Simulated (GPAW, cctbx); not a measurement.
# What do these deviations say about the bonding?

Tl2PdS2, Immm (no. 71), a = 3.5856 Å, b = 6.2606 Å, c = 11.5940 Å, α = 90.00°, β = 90.00°, γ = 90.00°.

| atom | mult. | x | y | z |
| --- | --- | --- | --- | --- |
| Tl1 | 4 | 1/2 | 1/2 | 0.1507 |
| Pd1 | 2 | 0 | 0 | 0 |
| S1 | 4 | 1/2 | 0 | 0.1337 |

The start was made by putting kin elements into a known structure type; the compound need not exist, or be stable, in this form.

Absolute values of the static structure factors of the conventional cell from DFT (PBE, GPAW) against free spherical atoms, in electrons:

```csv
hkl,d (Å),free atoms,crystal
002,5.797,17.58,17.84
011,5.509,55.10,54.87
101,3.425,124.01,124.92
013,3.289,317.38,316.27
020,3.130,416.92,416.38
110,3.111,318.27,317.20
004,2.898,195.55,196.61
022,2.754,17.78,18.38
112,2.741,7.63,7.81
103,2.628,378.65,378.65
```

**Question.** Which way does charge move, and which reflections show it best?

Project each element's phase sum on the total phase. |F| rises if density moves to atoms that scatter in phase and falls if it moves to atoms that scatter against it; the rule is for low angles, since changes of shape take over beyond. Where all elements are in phase the terms compete, and the compactness of the donor's and the acceptor's density matters too.

| hkl | Tl in phase | Pd in phase | S in phase | change (e) | (%) |
| --- | --- | --- | --- | --- | --- |
| 002 | +1.3 | -2.0 | +0.4 | +0.26 | +1.5 |
| 011 | +2.3 | -2.0 | -2.7 | -0.23 | -0.4 |
| 101 | +2.3 | -2.0 | +2.7 | +0.91 | +0.7 |
| 013 | +3.8 | +2.0 | -3.3 | -1.11 | -0.4 |
| 020 | +4.0 | +2.0 | +4.0 | -0.53 | -0.1 |
| 110 | +4.0 | +2.0 | -4.0 | -1.07 | -0.3 |
| 004 | +3.2 | -2.0 | +3.9 | +1.06 | +0.5 |
| 022 | +1.3 | -2.0 | +0.4 | +0.60 | +3.4 |

Low-angle reflections that set elements apart and change by more than 0.05 e: 002, 011, 101, 013, 110, 004 and 022. The signs fit a gain of density on S and a loss on Tl and Pd. The best witness is 022, +3.4 %, where S enters with +0.4. The real-space density agrees: Voronoi charges Tl +0.21, Pd +0.29, S -0.35 e. The shortest bond, Pd–S, has Δρ = +0.07 e/Å³ at its midpoint.

Measured cost of the runs behind these results (Tl2PdS2), on shared hosts:

| program | run | level | atoms | k-mesh | cutoff | hardware | wall time |
| --- | --- | --- | --- | --- | --- | --- | --- |
| GPAW | relaxation | PBE | 5 | 4×4×4 | 570 eV | 4 MPI ranks of Arm Neoverse V1 | 8.3 min |
| GPAW | SCF and density | PBE | 5 | 6×6×6 | 450 eV | 4 MPI ranks of Arm Neoverse V1 | 56 s |
| cctbx | structure factors | – | – | – | – | 1 thread of Arm Neoverse V1 | 0.29 s |

Each time is that of one step. Some steps read the files of earlier runs, which need not all be listed here.

[Outputs are excerpts: Python notices, other lines and further rows are left out; steps that failed or that the build refused (PBEsol, TPSS) are not shown.]

[Logs are printed without paths, hosts, clocks, repeated set-up lines and the standing remarks that a program may print on its own settings, such as how far it seeks lower states.]
